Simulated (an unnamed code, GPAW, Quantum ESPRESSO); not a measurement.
# Tl8Br7Cl (Cl on 12 % of the Br sites, one arrangement): spectral function in the small cell's zone, part 4 of 6

Aim: the bands of Tl8Br7Cl (Cl on 12 % of the Br sites, one arrangement) unfolded onto the small cell's zone, to see what the second element does to them. Spin–orbit coupling is left out of the bands unless a step names it.

unnamed code, Quantum ESPRESSO 7.5 and GPAW 26.7.0; DFT, PBE, plane-wave PAW, default files, scalar-relativistic (the session's first sound run).

So far, gap on the k-mesh (eV): step 2 (unfolding onto the small cell, PBE) 2.21; step 3 (the same cell in Quantum ESPRESSO) 2.22.

The structure was built from a prototype and need not be the compound's stable phase.

**4. Projected DOS and spectra**

Level of this step: DFT, PBE, plane waves, ultrasoft GBRV pseudopotentials, scalar-relativistic (Quantum ESPRESSO).

projwfc.x splits the states by atom and shell, which the spectra need, since each shell has its own cross section.

Input file projwfc.in:

```
&projwfc
  prefix = 'pes'
  outdir = './tmp'
  filpdos = 'pes'
  ngauss = 0
  degauss = 0.00735
  DeltaE = 0.05
  Emin = -25.15
  Emax = 16.85
/
```

On the command line:

```
OMP_NUM_THREADS=1 mpirun -n 8 projwfc.x -in projwfc.in > projwfc.out
```

The log of the run:

```text
[banner, memory and clock lines left out]
Program PROJWFC v.7.5 starts

          URL

     ./tmp/pes.save/

     IMPORTANT: XC functional enforced from input :
     Exchange-correlation= PBE
                           (   1   4   3   4   0   0   0)
     Any further DFT definition will be discarded
     Please, verify this is what you really want

     Check: negative core charge=   -0.000006

     negative rho (up, down):  4.105E-01 0.000E+00

     Gaussian broadening (read from input): ngauss,degauss=   0    0.007350

     Calling projwave ....
     one sub-group per band group will be used

     linear algebra parallelized on   4 procs

  Problem Sizes
  natomwfc =          104
  nx       =           52
  nbnd     =          107
  nkstot   =           36
  npwx     =         1969
  nkb      =          288

     Atomic states used for projection
     (read from pseudopotential files):

     state #   1: atom   1 (Tl ), wfc  1 (l=2 m= 1)
     state #   2: atom   1 (Tl ), wfc  1 (l=2 m= 2)
     state #   3: atom   1 (Tl ), wfc  1 (l=2 m= 3)
     state #   4: atom   1 (Tl ), wfc  1 (l=2 m= 4)
     state #   5: atom   1 (Tl ), wfc  1 (l=2 m= 5)
     state #   6: atom   1 (Tl ), wfc  2 (l=0 m= 1)
     state #   7: atom   1 (Tl ), wfc  3 (l=1 m= 1)
     state #   8: atom   1 (Tl ), wfc  3 (l=1 m= 2)
     state #   9: atom   1 (Tl ), wfc  3 (l=1 m= 3)
     state #  10: atom   2 (Tl ), wfc  1 (l=2 m= 1)
     state #  11: atom   2 (Tl ), wfc  1 (l=2 m= 2)
     state #  12: atom   2 (Tl ), wfc  1 (l=2 m= 3)
     state #  13: atom   2 (Tl ), wfc  1 (l=2 m= 4)
     state #  14: atom   2 (Tl ), wfc  1 (l=2 m= 5)
     state #  15: atom   2 (Tl ), wfc  2 (l=0 m= 1)
     state #  16: atom   2 (Tl ), wfc  3 (l=1 m= 1)
[...]
state #  65: atom   8 (Tl ), wfc  1 (l=2 m= 2)
     state #  66: atom   8 (Tl ), wfc  1 (l=2 m= 3)
     state #  67: atom   8 (Tl ), wfc  1 (l=2 m= 4)
     state #  68: atom   8 (Tl ), wfc  1 (l=2 m= 5)
     state #  69: atom   8 (Tl ), wfc  2 (l=0 m= 1)
     state #  70: atom   8 (Tl ), wfc  3 (l=1 m= 1)
     state #  71: atom   8 (Tl ), wfc  3 (l=1 m= 2)
     state #  72: atom   8 (Tl ), wfc  3 (l=1 m= 3)
     state #  73: atom   9 (Br ), wfc  1 (l=0 m= 1)
     state #  74: atom   9 (Br ), wfc  2 (l=1 m= 1)
     state #  75: atom   9 (Br ), wfc  2 (l=1 m= 2)
     state #  76: atom   9 (Br ), wfc  2 (l=1 m= 3)
     state #  77: atom  10 (Cl ), wfc  1 (l=0 m= 1)
     state #  78: atom  10 (Cl ), wfc  2 (l=1 m= 1)
     state #  79: atom  10 (Cl ), wfc  2 (l=1 m= 2)
     state #  80: atom  10 (Cl ), wfc  2 (l=1 m= 3)
     state #  81: atom  11 (Br ), wfc  1 (l=0 m= 1)
     state #  82: atom  11 (Br ), wfc  2 (l=1 m= 1)
     state #  83: atom  11 (Br ), wfc  2 (l=1 m= 2)
     state #  84: atom  11 (Br ), wfc  2 (l=1 m= 3)
     state #  85: atom  12 (Br ), wfc  1 (l=0 m= 1)
     state #  86: atom  12 (Br ), wfc  2 (l=1 m= 1)
     state #  87: atom  12 (Br ), wfc  2 (l=1 m= 2)
     state #  88: atom  12 (Br ), wfc  2 (l=1 m= 3)
     state #  89: atom  13 (Br ), wfc  1 (l=0 m= 1)
     state #  90: atom  13 (Br ), wfc  2 (l=1 m= 1)
     state #  91: atom  13 (Br ), wfc  2 (l=1 m= 2)
     state #  92: atom  13 (Br ), wfc  2 (l=1 m= 3)
[...]
state #  97: atom  15 (Br ), wfc  1 (l=0 m= 1)
     state #  98: atom  15 (Br ), wfc  2 (l=1 m= 1)
     state #  99: atom  15 (Br ), wfc  2 (l=1 m= 2)
     state # 100: atom  15 (Br ), wfc  2 (l=1 m= 3)
     state # 101: atom  16 (Br ), wfc  1 (l=0 m= 1)
     state # 102: atom  16 (Br ), wfc  2 (l=1 m= 1)
     state # 103: atom  16 (Br ), wfc  2 (l=1 m= 2)
     state # 104: atom  16 (Br ), wfc  2 (l=1 m= 3)

 k =   0.0000000000  0.0000000000  0.0000000000
==== e(   1) =    -9.29423 eV ====
     psi = 0.329*[#  77]+0.121*[#  89]+0.121*[# 101]+0.092*[#  73]+0.081*[#  93]
          +0.081*[#  97]+0.048*[#  81]+0.048*[#  85]+0.011*[#  51]+0.008*[#   6]
          +0.008*[#  33]+0.008*[#  15]+0.008*[#  24]+0.008*[#  42]+0.007*[#  60]
          +0.007*[#  69]+0.002*[#  54]+0.002*[#  16]+0.002*[#  25]+0.001*[#   7]
          +0.001*[#  34]
    |psi|^2 = 1.000
==== e(   2) =    -9.16114 eV ====
     psi = 0.561*[#  77]+0.079*[#  93]+0.079*[#  97]+0.041*[#  81]+0.041*[#  85]
          +0.038*[#  73]+0.034*[#  89]+0.034*[# 101]+0.008*[#  16]+0.008*[#  25]
          +0.007*[#   7]+0.007*[#  34]+0.006*[#  54]+0.006*[#   8]+0.006*[#  17]
          +0.006*[#  26]+0.006*[#  35]+0.004*[#  49]+0.004*[#  45]+0.003*[#  60]
          +0.003*[#  69]+0.003*[#  42]+0.002*[#  44]+0.002*[#  53]+0.002*[#  46]
          +0.001*[#   2]+0.001*[#  11]+0.001*[#  20]+0.001*[#  29]
    |psi|^2 = 1.000
==== e(   3) =    -9.11846 eV ====
     psi = 0.377*[#  89]+0.377*[# 101]+0.061*[#  93]+0.061*[#  97]+0.026*[#  43]
          +0.024*[#  61]+0.024*[#  70]+0.024*[#  52]+0.004*[#  62]+0.004*[#  71]
          +0.002*[#   9]+0.002*[#  36]+0.002*[#  81]+0.002*[#  85]+0.002*[#   4]
          +0.002*[#  31]+0.001*[#   6]+0.001*[#  33]
    |psi|^2 = 1.000
==== e(   4) =    -9.09137 eV ====
     psi = 0.364*[#  73]+0.205*[#  89]+0.205*[# 101]+0.052*[#  93]+0.051*[#  97]
          +0.016*[#  44]+0.016*[#  53]+0.008*[#  81]+0.008*[#  85]+0.006*[#   7]
          +0.006*[#  34]+0.005*[#  16]+0.005*[#  25]+0.005*[#  17]+0.005*[#  26]
          +0.005*[#  77]+0.005*[#   8]+0.005*[#  35]+0.003*[#  18]+0.003*[#  27]
          +0.002*[#  56]+0.002*[#  65]+0.002*[#   9]+0.002*[#  36]+0.002*[#  40]
          +0.002*[#  45]+0.001*[#   4]+0.001*[#  31]+0.001*[#  37]
    |psi|^2 = 1.000
==== e(   5) =    -9.07254 eV ====
     psi = 0.343*[#  93]+0.343*[#  97]+0.052*[#  81]+0.052*[#  85]+0.052*[#  89]
          +0.052*[# 101]+0.021*[#  62]+0.021*[#  71]+0.005*[#  52]+0.005*[#  17]
          +0.005*[#  26]+0.004*[#   8]+0.004*[#  35]+0.004*[#  61]+0.004*[#  70]
          +0.004*[#  18]+0.004*[#  27]+0.004*[#  47]+0.004*[#  38]+0.003*[#  43]
          +0.002*[#   9]+0.002*[#  36]+0.001*[#  13]+0.001*[#  22]
    |psi|^2 = 1.000
==== e(   6) =    -9.04166 eV ====
     psi = 0.337*[#  73]+0.100*[#  81]+0.100*[#  85]+0.095*[#  93]+0.095*[#  97]
[...]
+0.001*[#  36]+0.001*[#  54]+0.001*[#  40]+0.001*[#  42]
    |psi|^2 = 1.000
==== e(   7) =    -9.00343 eV ====
     psi = 0.260*[#  81]+0.260*[#  85]+0.158*[#  93]+0.158*[#  97]+0.082*[#  73]
[...]
+0.001*[#  19]+0.001*[#  40]+0.001*[#  51]+0.001*[#  53]
    |psi|^2 = 1.000
==== e(   8) =    -8.97333 eV ====
     psi = 0.406*[#  85]+0.406*[#  81]+0.044*[#  93]+0.044*[#  97]+0.018*[#  89]
[...]
|psi|^2 = 1.000
==== e(   9) =    -5.55816 eV ====
     psi = 0.421*[#  39]+0.210*[#   3]+0.209*[#  30]+0.029*[#   4]+0.029*[#  31]
[...]
psi = 0.286*[#  38]+0.162*[#   5]+0.162*[#  32]+0.041*[#  56]+0.041*[#  65]
[...]
+0.001*[#  57]+0.001*[#  66]
    |psi|^2 = 1.000
[...]
+0.002*[#  75]+0.001*[#  49]
[...]
+0.001*[# 103]
[...]
+0.001*[#  64]
[...]
+0.004*[#  11]+0.004*[#  20]
[...]
+0.002*[#  22]+0.002*[#  29]+0.001*[#  12]+0.001*[#  21]
[...]
+0.004*[#   5]+0.004*[#  32]
[...]
+0.004*[#  13]+0.004*[#  22]+0.004*[#  40]+0.003*[#  49]
[...]
+0.008*[#  57]+0.008*[#  66]+0.005*[#  59]+0.005*[#  68]
[...]
+0.003*[#  31]+0.002*[#  57]+0.002*[#  66]
[...]
+0.001*[#  48]+0.001*[#  55]+0.001*[#  64]
[...]
+0.006*[#  28]+0.005*[#  13]+0.005*[#  22]+0.001*[#  50]
[...]
+0.001*[#  21]
[...]
+0.001*[#  12]+0.001*[#  21]
[...]
+0.003*[#  28]+0.002*[#  10]+0.002*[#  19]
[...]
+0.001*[#  21]+0.001*[#  39]+0.001*[#   3]+0.001*[#  30]
[...]
+0.003*[#  85]+0.002*[#  56]+0.002*[#  65]
[...]
+0.002*[#  12]+0.002*[#  21]+0.002*[#  77]
[...]
+0.001*[#  97]+0.001*[# 101]
[...]
+0.002*[#  64]+0.002*[#  55]+0.001*[#  32]+0.001*[#  97]
[...]
+0.001*[#  59]+0.001*[#  68]+0.001*[#   2]+0.001*[#  29]
[...]
+0.004*[#  21]+0.004*[#  29]+0.004*[#  57]+0.004*[#  66]
[...]
+0.002*[#  20]+0.001*[#  81]+0.001*[#  85]
[...]
+0.004*[#  77]
[...]
+0.001*[#  11]+0.001*[#  20]+0.001*[#  38]
[...]
+0.001*[#  88]+0.001*[#  76]
[...]
+0.001*[#  77]
[...]
+0.001*[#  85]
[...]
+0.034*[#  72]+0.001*[#  15]+0.001*[#  24]
[...]
+0.001*[# 101]
[...]
+0.001*[#  72]
[...]
+0.002*[#  34]
[...]
+0.001*[#  62]+0.001*[#  71]
[...]
+0.001*[#  65]+0.001*[#  72]
[...]
+0.003*[#  27]+0.002*[#  42]
[...]
+0.002*[#   9]+0.002*[#  36]
[...]
+0.001*[#  72]
[...]
+0.002*[#  45]+0.001*[#  15]+0.001*[#  24]
[...]
+0.002*[#  52]
[...]
+0.001*[#  38]+0.001*[#  56]+0.001*[#  65]
[...]
+0.002*[#  54]
[...]
+0.002*[#  34]+0.002*[#  84]+0.002*[#  88]
[...]
+0.003*[#  86]+0.003*[#  16]+0.003*[#  25]
[...]
+0.005*[#  63]+0.005*[#  72]
[...]
+0.002*[#  74]
[...]
+0.001*[#  17]+0.001*[#  26]+0.001*[#  35]
[...]
+0.001*[#  52]
[...]
+0.002*[#  99]+0.001*[#  91]+0.001*[# 103]
[...]
+0.001*[#  60]+0.001*[#  69]
[...]
psi = 0.243*[#  53]+0.240*[#  62]+0.240*[#  71]+0.222*[#  44]
[...]
+0.002*[# 103]+0.002*[#  95]+0.002*[#  99]
[...]
+0.002*[#  18]+0.002*[#  27]
[...]
+0.003*[#  25]+0.002*[#  78]
[...]
k =   0.0000000000  0.0000000000  0.1666727289
[...]
+0.001*[#  22]
[...]
+0.002*[#  38]
[...]
+0.003*[#  30]
[...]
+0.001*[#  39]+0.001*[#  48]
[...]
+0.001*[#  97]+0.001*[# 101]
[...]
+0.001*[#  85]+0.001*[#  13]+0.001*[#  22]
[...]
+0.001*[#  68]
[...]
+0.004*[#  70]+0.003*[#  43]+0.002*[#  80]
[...]
+0.001*[#   8]+0.001*[#  35]
[...]
+0.001*[#   9]+0.001*[#  36]+0.001*[#   7]+0.001*[#  34]
[...]
+0.007*[#  18]+0.007*[#  27]
[...]
+0.001*[#  90]+0.001*[# 102]+0.001*[#  61]+0.001*[#  70]
[...]
+0.032*[#  72]
[...]
+0.001*[#  54]
[...]
+0.002*[#  34]+0.001*[#  16]+0.001*[#  25]+0.001*[#  43]
[...]
+0.002*[#  45]
[...]
+0.024*[#  75]+0.022*[#  8
[... cut ...]
  18]
[...]
+0.001*[#  62]+0.001*[#  71]
[...]
+0.001*[#  17]+0.001*[#  81]+0.001*[#  72]
[...]
+0.001*[#  26]+0.001*[#  27]+0.001*[#  85]
[...]
+0.002*[#  15]+0.002*[#  62]+0.001*[#  44]+0.001*[#  17]
[...]
+0.001*[#  82]+0.001*[# 102]
[...]
+0.002*[#  35]+0.001*[#  62]+0.001*[#  77]
[...]
+0.002*[#  94]+0.001*[#  86]+0.001*[#  98]+0.001*[#  74]
[...]
+0.001*[#  60]+0.001*[#  24]
[...]
+0.002*[#  77]+0.002*[#  75]+0.002*[#  93]
[...]
+0.002*[#  94]+0.001*[#  98]+0.001*[#  62]+0.001*[#  60]
[...]
psi = 0.074*[#  61]+0.074*[#  70]+0.060*[#  25]+0.056*[#  34]+0.054*[#  16]
[...]
|psi|^2 = 0.968
==== e(  90) =     8.56827 eV ====
     psi = 0.083*[#  18]+0.078*[#  27]+0.075*[#   9]+0.072*[#  36]+0.062*[#  63]
[...]
+0.001*[#   6]
    |psi|^2 = 0.955
==== e(  91) =     9.34818 eV ====
     psi = 0.229*[#  35]+0.184*[#  17]+0.134*[#   8]+0.085*[#  26]+0.036*[#  78]
[...]
+0.001*[#  98]+0.001*[# 103]+0.001*[#  24]+0.001*[#  88]
    |psi|^2 = 0.963
==== e(  92) =     9.51469 eV ====
     psi = 0.178*[#  44]+0.128*[#  62]+0.128*[#  53]+0.103*[#  71]+0.045*[#  27]
[...]
+0.001*[#  73]+0.001*[#  75]+0.001*[#  94]
    |psi|^2 = 0.960
==== e(  93) =     9.57019 eV ====
     psi = 0.205*[#  71]+0.182*[#  44]+0.103*[#  62]+0.073*[#  53]+0.040*[#  26]
[...]
+0.001*[#  96]+0.001*[#  42]+0.001*[# 103]
    |psi|^2 = 0.965
==== e(  94) =     9.61404 eV ====
     psi = 0.180*[#  53]+0.130*[#  62]+0.124*[#  26]+0.086*[#  71]+0.085*[#   8]
[...]
|psi|^2 = 0.965
==== e(  95) =     9.63625 eV ====
     psi = 0.149*[#   8]+0.112*[#  17]+0.092*[#  26]+0.058*[#  44]+0.048*[#  52]
[...]
+0.003*[# 100]+0.002*[#  18]+0.002*[#  87]+0.002*[#  95]+0.002*[#  81]
          +0.002*[#  84]+0.001*[#  85]+0.001*[#  92]+0.001*[#  96]+0.001*[#  90]
          +0.001*[#  98]+0.001*[#  99]+0.001*[#  88]+0.001*[#  93]
    |psi|^2 = 0.956
==== e(  96) =     9.73852 eV ====
     psi = 0.103*[#   7]+0.094*[#  43]+0.091*[#  25]+0.073*[#  61]+0.067*[#  70]
          +0.051*[#  34]+0.049*[#  62]+0.042*[#  16]+0.037*[#  26]+0.037*[#  52]
          +0.032*[#  71]+0.031*[#  53]+0.030*[#  35]+0.028*[#   8]+0.023*[#  45]
          +0.023*[#  44]+0.020*[#  27]+0.018*[#  17]+0.016*[#  54]+0.012*[#   9]
          +0.007*[#  18]+0.005*[#  36]+0.004*[#  75]+0.004*[#  82]+0.004*[#  90]
          +0.003*[#  99]+0.003*[#  72]+0.003*[#  86]+0.003*[#  91]+0.002*[#  98]
          +0.002*[# 102]+0.002*[#  87]+0.002*[#  94]+0.002*[#  78]+0.001*[#  74]
          +0.001*[# 100]+0.001*[#  80]
    |psi|^2 = 0.936
==== e(  97) =     9.76210 eV ====
     psi = 0.124*[#  17
```

This step gave:

```yaml
gap_from_the_dos_mesh: 2.217 eV
share_of_occupied_states_in_no_projected_shell: 0.0017 of the occupied states in the window
```

The DOS has structure finer than the step of the table below, so its rows give means over 1 eV, whole bins alone (the curve runs from -14.0 to 7.32 eV). Peaks (eV: height): total -13.5: 57.8, -9.9: 315; Tl 5d -9.9: 313; Br 4p -4.1: 3.22, -1.3: 26.0; Tl 6s -4.9: 10.1, -4.1: 9.99, -0.8: 4.70; Tl 6p 3.3: 11.9, 4.1: 11.3, 5.2: 13.9, 6.1: 12.8.

DOS against E, zero at the valence-band maximum; means over each step; 7 of 8 lines; values in states/eV/cell:

| E (eV) | total | Tl 5d | Br 4p | Tl 6s | Tl 6p | Cl 3p | Br 4s |
| --- | --- | --- | --- | --- | --- | --- | --- |
| -13 | 7.84 | 0.0988 | 0.00170 | 0.0337 | 0.581 | 1.9e-4 | 6.88 |
| -12 | 0 | 0 | 0 | 0 | 0 | 0 | 0 |
| -11 | 0 | 0 | 0 | 0 | 0 | 0 | 0 |
| -10 | 80.0 | 79.6 | 0.136 | 0.0181 | 0.0396 | 0.0195 | 0.144 |
| -9 | 0.0411 | 0.0407 | 3.4e-5 | 0 | 2.2e-5 | 8.1e-6 | 1.9e-4 |
| -8 | 0 | 0 | 0 | 0 | 0 | 0 | 0 |
| -7 | 0 | 0 | 0 | 0 | 0 | 0 | 0 |
| -6 | 0.00293 | 0 | 7.0e-4 | 0.00200 | 1.3e-4 | 8.4e-5 | 0 |
| -5 | 9.29 | 0.0247 | 1.87 | 6.39 | 0.574 | 0.268 | 0.135 |
| -4 | 6.70 | 0.0111 | 1.38 | 4.47 | 0.513 | 0.228 | 0.0816 |
| -3 | 2.10 | 0.00439 | 1.24 | 0.0494 | 0.557 | 0.239 | 0.00390 |
| -2 | 19.8 | 0.0652 | 13.2 | 0.472 | 2.92 | 3.02 | 0.0556 |
| -1 | 22.0 | 0.0707 | 16.8 | 2.56 | 1.02 | 1.47 | 0.0346 |
| 0 | 4.08 | 0.00575 | 2.66 | 1.02 | 0.178 | 0.188 | 0.0109 |
| 1 | 0 | 0 | 0 | 0 | 0 | 0 | 0 |
| 2 | 0.344 | 0 | 0.0110 | 0.00502 | 0.280 | 0.00154 | 0.0347 |
| 3 | 7.17 | 0.00492 | 0.480 | 0.235 | 5.72 | 0.0677 | 0.418 |
| 4 | 11.9 | 0.00852 | 1.30 | 0.301 | 9.33 | 0.174 | 0.281 |
| 5 | 12.5 | 0.00481 | 1.39 | 0.141 | 10.2 | 0.154 | 0.0732 |
| 6 | 13.3 | 0.00408 | 1.05 | 0.116 | 10.5 | 0.110 | 0.0659 |

This run's widths, added to any smearing of the DOS itself: Gaussian 0.15 eV, Lorentzian 0.2 eV plus 0.05 an eV of depth. The intensity by binding energy, zero at the valence-band maximum; values in % of the maximum within 13 eV:

| binding energy (eV) | 21.2 eV | 40.8 eV | 100 eV | 1486.7 eV | 8047.8 eV |
| --- | --- | --- | --- | --- | --- |
| -1.0 | 1.61 | 0.154 | 0.173 | 0.284 | 0.271 |
| -0.5 | 2.95 | 0.199 | 0.230 | 0.436 | 0.408 |
| 0.0 | 10.7 | 0.412 | 0.491 | 1.29 | 1.25 |
| 0.5 | 50.8 | 1.47 | 1.78 | 5.62 | 5.32 |
| 1.0 | 73.2 | 2.10 | 2.44 | 7.59 | 5.94 |
| 1.5 | 93.1 | 2.61 | 3.80 | 8.93 | 5.84 |
| 2.0 | 71.7 | 2.08 | 3.40 | 6.81 | 4.75 |
| 2.5 | 35.2 | 1.18 | 1.83 | 3.51 | 2.71 |
| 3.0 | 9.14 | 0.525 | 0.689 | 1.22 | 1.20 |
| 3.5 | 4.91 | 0.455 | 0.591 | 1.05 | 1.54 |
| 4.0 | 10.9 | 0.674 | 1.08 | 2.52 | 4.86 |
| 4.5 | 11.3 | 0.765 | 1.21 | 2.80 | 5.53 |
| 5.0 | 11.8 | 0.880 | 1.35 | 3.06 | 6.01 |
| 5.5 | 3.90 | 0.797 | 0.945 | 1.48 | 2.35 |
| 6.0 | 1.37 | 0.916 | 0.973 | 1.15 | 1.40 |
| 6.5 | 0.786 | 1.18 | 1.22 | 1.31 | 1.45 |
| 7.0 | 0.542 | 1.61 | 1.64 | 1.71 | 1.80 |
| 7.5 | 0.407 | 2.35 | 2.38 | 2.43 | 2.50 |
| 8.0 | 0.321 | 3.75 | 3.78 | 3.82 | 3.89 |
| 8.5 | 0.262 | 6.89 | 6.92 | 6.96 | 7.02 |
| 9.0 | - | 16.2 | 16.3 | 16.3 | 16.4 |
| 9.5 | - | 56.9 | 56.9 | 56.9 | 56.9 |
| 10.0 | - | 87.3 | 87.3 | 87.3 | 87.3 |
| 10.5 | - | 25.3 | 25.4 | 25.4 | 25.5 |
| 11.0 | - | 9.28 | 9.40 | 9.50 | 9.68 |
| 11.5 | - | 4.68 | 4.88 | 5.02 | 5.31 |
| 12.0 | - | 2.84 | 3.18 | 3.42 | 3.92 |
| 12.5 | - | 1.97 | 2.68 | 3.18 | 4.23 |
| 13.0 | - | 1.67 | 3.60 | 4.97 | 7.84 |
| 13.5 | - | 1.74 | 5.77 | 8.49 | 14.2 |

Spectra as before, but with a recipe of its own (widths, and in some runs the light), which changes peak heights and what is resolved: Gaussian 0.15 eV, Lorentzian 0.2 eV plus 0.05 times the binding energy, linear light, analyser at 10°, Fermi edge at 300 K; some photon energies differ too.

(Part 4 of 6 ends here.)

[Logs are printed without paths, hosts, clocks, repeated set-up lines and the standing remarks that a program may print on its own settings, such as how far it seeks lower states.]

[Hosts, paths, dates, database ids (printed as entryN), source tags and the programs' standing remarks are cut or masked in the printed files.]

[Maps of the electrostatic potential energy from the unnamed code leave out the sawtooth potential of an applied field or a dipole correction, so their vacuum need not be flat; work functions include it.]
